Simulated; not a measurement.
Entries from a set of simulations; values are calculated unless marked as measured.

**Stack of 1T-PtTe2 under antimonene, shifted by a third of the diagonal in a perpendicular field**

The cell holds 5 atoms: 2 Te, 1 Pt and 2 Sb. Cell: a = 4.026 Å, b = 4.026 Å, c = 25.114 Å, α = 90.0°, β = 90.0°, γ = 120.0°. Regions: layer 1: 1T-PtTe2, 3 atoms (2 Te and 1 Pt); layer 2: antimonene, 2 atoms (2 Sb). Vacuum lies along c.

* method: plane-wave DFT, PBE-D3(BJ), built-in PAW (and 1 further level or step)
* program: unnamed code
* settings of one run: cutoff 420 eV, 12×12×1 k-mesh, smearing width 0.02585 eV, 2 layers, stack of 1T-PtTe2 under antimonene, shifted by a third of the diagonal, PAW set soft 2
* cost: 4 runs, 5.9 min in all on 2 threads of Intel Xeon at 2.70GHz, shared host (the runs of this entry)
* notes: The program’s warnings: xc potential rough in thin density. There is no gap over 0.03 eV, with or without the field. The main runs have no spin polarisation; a magnetic state could lie lower and would change these results. Spin-orbit coupling is left out, which matters for the bands of elements this heavy.
* gap without field: none
* work function, upper face: 3.99 eV
* step between the vacuum levels: -0.162 eV
* equivalent conductor thickness, atoms held: 9.84 Å

The induced dipole equals that of a perfect conductor 9.84 Å thick, while the outer atoms lie 7.11 Å apart. The two faces differ: the vacuum level above lies 0.16 eV lower than the one below.

[Hosts, paths, dates, database ids (printed as entryN), source tags and the programs' standing remarks are cut or masked in the printed files.]

[Maps of the electrostatic potential energy from the program leave out the sawtooth potential of an applied field or a dipole correction, so their vacuum need not be flat; planar profiles and work functions include it.]
